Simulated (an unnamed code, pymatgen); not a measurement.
# From a powder pattern to the unit cell

Radiation: neutrons of λ = 1.909 Å. One phase. Its formula is RbNbS3.

The pattern is calculated, not measured: kinematic powder neutron diffraction, constant wavelength, bound coherent scattering lengths of natural elements, Lorentz factor 1/(sin² θ cos θ), nuclear scattering alone (pymatgen; no thermal factor). Listed are lines of intensity 1 or more between 5° and 125°.

```tsv
2θ (°)	d (Å)	I
22.557	4.8803	3.8
32.114	3.4509	62.5
39.602	2.8177	16.4
46.054	2.4402	65.8
51.868	2.1826	3.3
57.250	1.9924	45.6
67.172	1.7255	72.7
71.852	1.6268	2.5
76.410	1.5433	30.6
80.882	1.4715	16.6
85.299	1.4088	36.6
89.688	1.3536	1.6
94.074	1.3043	50.4
102.947	1.2201	24.3
107.491	1.1837	3.0
112.152	1.1503	35.9
116.973	1.1196	13.9
122.010	1.0913	100.0
```

Q: What are the crystal system, the lattice parameters and the possible space groups?

Take 1/d² = (2 sin θ/λ)² for each line. The values are whole multiples N of one number, 0.041986 Å⁻², so the metric is cubic with N = h² + k² + l².

```
 2θ (°)  1/d² (Å⁻²)   N       hkl  a = d√N (Å)
 22.557     0.04198   1       100       4.8804
 32.114     0.08397   2       110       4.8803
 39.602     0.12596   3       111       4.8804
 46.054     0.16795   4       200       4.8803
 51.868     0.20993   5       210       4.8803
 57.250     0.25192   6       211       4.8803
 67.172     0.33589   8       220       4.8803
 71.852     0.37787   9  221, 300       4.8804
 76.410     0.41985  10       310       4.8804
 80.882     0.46184  11       311       4.8804
 85.299     0.50383  12       222       4.8803
 89.688     0.54582  13       320       4.8803
 94.074     0.58779  14       321       4.8804
102.947     0.67176  16       400       4.8804
107.491     0.71375  17  322, 410       4.8803
112.152     0.75574  18  411, 330       4.8803
116.973     0.79773  19       331       4.8803
122.010     0.83971  20       420       4.8803
```

Cell: a = 4.8803 Å; volume 116.2 Å³.

In the true structure no condition holds for general hkl: the lattice is primitive. The space group sets no further condition on zones or rows. Absences alone leave P23, Pm-3, P432, P-43m and Pm-3m; intensities must choose among them.

In the model, 1 formula unit of RbNbS3 fills the cell, 23.2 Å³ a site, density 3.92 g/cm³.

The structure behind the pattern is RbNbS3 in Pm-3m (no. 221):

```
site  atom    x    y    z
  1a    Nb    0    0    0
  1b    Rb  1/2  1/2  1/2
  3d     S    0    0  1/2
```

A made-up structure: cell and coordinates come from a r2SCAN relaxation of a made-up starting structure.

Measured cost of the runs behind these results (RbNbS3), all on 4 threads of Arm Neoverse V2, shared host:

| program | run | level | atoms | k-mesh | cutoff | wall time |
| --- | --- | --- | --- | --- | --- | --- |
| pymatgen | neutron powder pattern | – | – | – | – | 1.2 s |
| unnamed code | cell relaxation | r2SCAN | 5 | 5×5×5 | 500 eV | 7.4 s |

[Logs are printed without paths, hosts, clocks, repeated set-up lines and the standing remarks that a program may print on its own settings, such as how far it seeks lower states.]

[A formula made up here can match a known compound.]
